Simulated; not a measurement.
**CsSnI3 (model cell, started as cubic perovskite with Sn in the octahedra): following an unstable mode**

Wanted: the energy along a soft mode of CsSnI3 (model cell, started as cubic perovskite with Sn in the octahedra) and the structure at the end.

Main program and level: unnamed code; DFT LDA, scalar-relativistic, plane waves, PAW; PAW set soft_1.

Most raw output is cut from this account.

The structure was built from a prototype and need not be the compound's stable phase.

### 1. Starting point

It takes space group Pm-3m (No. 221, cubic). Conventional cell: a = 6.035 Å, b = 6.035 Å, c = 6.035 Å, α = 90.00°, β = 90.00°, γ = 90.00°. Nearest to Cs lie 12 I at 4.27 Å. Nearest to Sn lie 6 I at 3.02 Å. Nearest to I lie 2 Sn at 3.02 Å and 4 Cs at 4.27 Å. Farther neighbours and most contacts between anions are not listed.

### 2. Response at finite wavevector

The cell comes from relaxations at this level that are not shown. Stability and thermal properties need the whole zone. Linear response on a 2×2×2 q mesh gives force constants as far as a supercell of that size would.

The input, input.yaml:

```yaml
crystal:
  lattice:
    - [6.0350167391, 0.0, 0.0]
    - [0.0, 6.0350167391, 0.0]
    - [0.0, 0.0, 6.0350167391]
  atoms:
    - { symbol: Cs, position: [0.0, 0.0, 0.0] }
    - { symbol: Sn, position: [0.5, 0.5, 0.5] }
    - { symbol: I, position: [0.5, 0.5, 0.0] }
    - { symbol: I, position: [0.5, 0.0, 0.5] }
    - { symbol: I, position: [0.0, 0.5, 0.5] }
kpoints:
  mp_grid: { grid: [6, 6, 6] }
hamiltonian:
  xc: lda
  pseudopotentials: { kind: paw, paw: { folder: soft_1 }, xc_functional: pbe }
scf:
  occupations: { method: methfessel_paxton, width: 0.2 }
output:
  eigenvalues: true
phonons:
  method: dfpt
  qmesh: [2, 2, 2]
  temperatures: { t_max: 1000, t_step: 50 }
  qpath:
    path:
      - [[0.0, 0.0, 0.0], [0.0, 0.5, 0.0], [0.5, 0.5, 0.0], [0.0, 0.0, 0.0], [0.5, 0.5, 0.5], [0.0, 0.5, 0.0]]
      - [[0.5, 0.5, 0.5], [0.5, 0.5, 0.0]]
    npoints: 10
```

On the command line:

```bash
> dft run input.yaml --threads 8 --pin off --max-ram 16384MiB --backend cpu --events-out ev --progress --plain --runs-dir out
```

It took 4.8 min on 8 threads of Arm Neoverse V1, shared host; peak memory 2.2 GiB.

This step gave:

* volume per atom: 43.96 Å³
* gap on the k-mesh: 0 eV
* sum-rule residual before enforcement: 1.96e-4 eV/Å²
* lowest frequency on the path: -23.92 cm⁻¹
* point group: m-3m
* highest frequency on the path or at a solved wavevector: 128.5 cm⁻¹
* highest optical mode at the zone centre (no LO-TO term): 86.96 cm⁻¹
* lowest optical zone-centre mode: 5.13 cm⁻¹
* lowest mode on the q mesh (acoustic modes at Γ apart): -23.92 cm⁻¹

Frequencies (cm⁻¹) solved at each irreducible wavevector; negative means imaginary. Frequencies by wavevector, by row:

```
q in reciprocal lattice units  star  mode 1  mode 2  mode 3  mode 4  mode 13  mode 14  mode 15
                        0 0 0     1       0       0       0     5.1       87       87       87
                     0 0 -0.5     3     9.4     9.4    14.1    14.1     89.6    117.2    123.6
                  0 -0.5 -0.5     3   -23.9    11.8    12.7    12.7    119.2    119.2    126.2
               -0.5 -0.5 -0.5     1   -23.9   -23.9   -23.9    11.8    121.8    121.8    128.5
```

Interpolated from a 2×2×2 q mesh. Phonon branches along the path, in cm⁻¹:

```
    point  branch 1  branch 2  branch 3  branch 4  branch 12  branch 13  branch 14  branch 15
        Γ         0         0         0         5         31         87         87         87
  halfway         8         8        11        11         83         88         88        108
        X         9         9        14        14         90         90        117        124
  halfway       -12        11        12        20         90        109        118        123
        M       -24        12        13        13        118        119        119        126
  halfway         3         9        16        18         84         89        107        110
        Γ         0         0         0         5         31         87         87         87
  halfway        -5         8         8        15         86        108        108        112
        R       -24       -24       -24        12        122        122        122        128
  halfway       -14       -10         7        13        109        110        119        123
        X         9         9        14        14         90         90        117        124
jump to R       -24       -24       -24        12        122        122        122        128
  halfway       -24       -13       -13        12        118        120        120        126
        M       -24        12        13        13        118        119        119        126
```

Symmetry leaves 4 wavevectors to solve. The lowest mode among them, the acoustic zeros apart, lies at q = (0, -0.5, -0.5) and is imaginary, 23.9i cm⁻¹, so the energy falls along it.

### 3. The mode frozen in, largest atomic shift 0 Å

The mode followed lies at q = (-0.5, -0.5, -0.5) with frequency 23.9i cm⁻¹ and is 3-fold degenerate, the softest among the wavevectors solved. At small amplitude the distorted cell has space group no. 167 by a symmetry search on the positions. The undistorted cell that holds it gives the zero of energy on the same k mesh.

System of this step: CsSnI3 (model cell, started as cubic perovskite with Sn in the octahedra). Symmetry: Pm-3m, No. 221, cubic system. Conventional cell: a = 6.035 Å, b = 6.035 Å, c = 6.035 Å, α = 90.00°, β = 90.00°, γ = 90.00°. Cs has 12 I at 4.27 Å nearest. Nearest to Sn lie 6 I at 3.02 Å. Nearest to I lie 2 Sn at 3.02 Å and 4 Cs at 4.27 Å. Farther neighbours and most contacts between anions are not listed.

input.yaml, the sections that differ from step 2:

```yaml
crystal:
  lattice:
    - [6.0350167391, 6.0350167391, 0.0]
    - [6.0350167391, 0.0, 6.0350167391]
    - [6.0350167391, 0.0, -6.0350167391]
  atoms:
    - { symbol: Cs, position: [0.0, 0.5, 0.5] }
    - { symbol: Cs, position: [0.0, 0.0, 0.0] }
    - { symbol: Sn, position: [0.5, 0.25, 0.75] }
    - { symbol: Sn, position: [0.5, 0.75, 0.25] }
    - { symbol: I, position: [0.5, 0.0, 1.0] }
    - { symbol: I, position: [0.5, 0.5, 0.5] }
    - { symbol: I, position: [0.0, 0.0, 0.5] }
    - { symbol: I, position: [0.0, 0.5, 1.0] }
    - { symbol: I, position: [0.5, 0.5, 1.0] }
    - { symbol: I, position: [0.5, 0.0, 0.5] }
output:
  forces: true
  stress: true
  eigenvalues: true
# kpoints, hamiltonian, scf: as in step 2
# phonons: removed
```

Elapsed: 5.2 s, on 8 threads; peak memory 1.9 GiB; 38 s of CPU time.

This step gave:

- pressure: -0.06128 GPa
- energy from the undistorted cell: 0 meV/atom

The run ends at a pressure of -0.06 GPa.

### 4. The mode frozen in, largest atomic shift 0.45 Å

The atoms are moved along the unstable eigenvector, the largest shift by 0.45 Å, with the cell fixed.

input.yaml, the sections that differ from step 3:

```yaml
crystal:
  lattice:
    - [6.0350167391, 6.0350167391, 0.0]
    - [6.0350167391, 0.0, 6.0350167391]
    - [6.0350167391, 0.0, -6.0350167391]
  atoms:
    - { symbol: Cs, position: [0.0, 0.5, 0.5] }
    - { symbol: Cs, position: [0.0, 0.0, 0.0] }
    - { symbol: Sn, position: [0.5, 0.25, 0.75] }
    - { symbol: Sn, position: [0.5, 0.75, 0.25] }
    - { symbol: I, position: [0.4472747027, 0.0, 1.0] }
    - { symbol: I, position: [0.5527252973, 0.5, 0.5] }
    - { symbol: I, position: [0.0, -0.0527252973, 0.5] }
    - { symbol: I, position: [0.0, 0.5527252973, 1.0] }
    - { symbol: I, position: [0.5527252973, 0.4472747027, 1.0] }
    - { symbol: I, position: [0.4472747027, 0.0527252973, 0.5] }
# kpoints, hamiltonian, scf, output: as in step 3
```

It took 10 s on 8 threads; peak memory 2.2 GiB.

Numbers from this step:

| Property | Result |
| --- | --- |
| pressure | -0.2377 GPa |
| gap on the k-mesh | 0.2297 eV |
| energy from the undistorted cell | -7.776 meV/atom |

The energy, extrapolated to zero smearing, is -7.78 meV/atom against the undistorted cell.

The run ends at a pressure of -0.24 GPa, with forces up to 0.0052 eV/Å.

### 5. Energy along the mode, all amplitudes (two of the runs are shown above)

An imaginary frequency means negative curvature, so the energy should fall and then rise again as anharmonic terms take over.

This step gave:

* depth at the lowest point sampled: 7.776 meV/atom
* largest atomic shift at that point: 0.45 Å

The energy from the parent by largest atomic shift:

```
largest atomic shift (Å)  energy from the parent (meV/atom)
                   0.000                                  0
                   0.040                             -0.115
                   0.080                             -0.457
                   0.140                              -1.35
                   0.220                              -3.12
                   0.320                              -5.67
                   0.450                              -7.78
                   0.600                              -3.91
```

Displacement at unit largest shift by atom:

```
atom   x (Å)   y (Å)   z (Å)   size
 Cs1   0.000   0.000   0.000  0.000
 Cs2   0.000   0.000   0.000  0.000
 Sn3   0.000   0.000   0.000  0.000
 Sn4   0.000   0.000   0.000  0.000
  I5  -0.707  -0.707   0.000  1.000
  I6   0.707   0.707   0.000  1.000
  I7  -0.707   0.000  -0.707  1.000
  I8   0.707   0.000   0.707  1.000
  I9   0.000   0.707  -0.707  1.000
 I10   0.000  -0.707   0.707  1.000
```

The lowest of the steps tried is at 0.45 Å, 7.78 meV/atom below the parent; the bottom of the well need not coincide with a step.

### 6. Relaxation from the frozen mode

Starting from the lowest point found, all atoms and the cell are let go, so that strain and other modes of the same symmetry can join in.

Changes to input.yaml since step 4:

```diff
@@ -27 +27,6 @@
   eigenvalues: true
+relax:
+  adjacent_minimum: "off"
+  f_tol: 0.002
+  max_steps: 120
+  cell: { stress_tol: 0.03 }
```

The job ended after 69 s (8 threads; peak memory 2.3 GiB).

Step by step:

```
step  energy less that of the first step (eV)  largest force component (eV/Å)  pressure (GPa)  volume (Å³)
   1                                   0.0000                          0.0037           -0.24       439.61
   2                                  -0.0087                          0.0062           -0.10       436.36
   3                                  -0.0197                          0.0093            0.10       431.04
   4                                  -0.0220                          0.0016            0.08       430.62
   5                                  -0.0224                          0.0012            0.00       431.82
  6*                                  -0.0217                          0.0012            0.00       431.82
```

Relaxation steps marked * repeat the geometry before them on a plane-wave basis chosen anew for their cell, so energy and pressure can jump there.

Forces are held to the 12 operations that the run works with; a distortion that breaks them can't arise in this run.

```
conventional cell, symmetrised  before   after  change
                         a (Å)   8.535   8.628  +1.1 %
                         b (Å)   8.535   8.628  +1.1 %
                         c (Å)  20.906  20.095  -3.9 %
              volume (Å³/atom)   43.96   43.18  -1.8 %
```

The atoms that moved most (Å, as changes of fractional coordinates times the final cell):

```
atom      dx      dy      dz  length
  I5  -0.054  -0.054   0.000   0.076
  I7  -0.054   0.000  -0.054   0.076
  I8   0.054   0.000   0.054   0.076
 I10   0.000  -0.054   0.054   0.076
  I6   0.054   0.054   0.000   0.076
  I9   0.000   0.054  -0.054   0.076
```

This step gave:

- pressure: 0.002827 GPa
- volume per atom: 43.18 Å³
- gap on the k-mesh: 0.3002 eV

The distorted start has space group R-3c; the relaxation ends in R-3c.

### 7. The new phase in its own primitive cell

The relaxed structure is symmetrised, reduced to its primitive cell and relaxed tightly, as its phonons need.

The input, input.yaml:

```yaml
crystal:
  lattice:
    - [4.3139544236, 2.4906627478, 6.6982932069]
    - [-4.3139544236, 2.4906627478, 6.6982932069]
    - [0.0, -4.9813254955, 6.6982932069]
  atoms:
    - { symbol: Cs, position: [0.25, 0.25, 0.25] }
    - { symbol: Cs, position: [0.75, 0.75, 0.75] }
    - { symbol: Sn, position: [0.5, 0.5, 0.5] }
    - { symbol: Sn, position: [0.0, 0.0, 0.0] }
    - { symbol: I, position: [0.1885046363, 0.75, 0.3114953637] }
    - { symbol: I, position: [0.8114953637, 0.25, 0.6885046363] }
    - { symbol: I, position: [0.6885046363, 0.8114953637, 0.25] }
    - { symbol: I, position: [0.3114953637, 0.1885046363, 0.75] }
    - { symbol: I, position: [0.75, 0.3114953637, 0.1885046363] }
    - { symbol: I, position: [0.25, 0.6885046363, 0.8114953637] }
kpoints:
  mp_grid: { grid: [6, 6, 6] }
hamiltonian:
  xc: lda
  pseudopotentials: { kind: paw, paw: { folder: soft_1 }, xc_functional: pbe }
scf:
  occupations: { method: fixed }
output:
  forces: true
  stress: true
  eigenvalues: true
relax:
  adjacent_minimum: "off"
  f_tol: 0.001
  max_steps: 60
  cell: { stress_tol: 0.01 }
```

It took 50 s on 8 threads; peak memory 2.2 GiB.

Little changed from the start: no atom moved by 0.005 Å and no cell edge by 0.1 %.

Numbers from this step:

- pressure: -1.91e-5 GPa
- gap on the k-mesh: 0.3061 eV
- volume per atom: 43.19 Å³
- direct gap on mesh: 0.3061 eV

The largest force component left is 0.17 meV/Å and the pressure is 0.000 GPa, within the tolerances set. The cell now holds 43.19 Å³/atom.

(Continued in part 2 of 2.)

[Logs are printed without paths, hosts, clocks, repeated set-up lines and the standing remarks that a program may print on its own settings, such as how far it seeks lower states.]

[Hosts, paths, dates, database ids (printed as entryN), source tags and the programs' standing remarks are cut or masked in the printed files.]
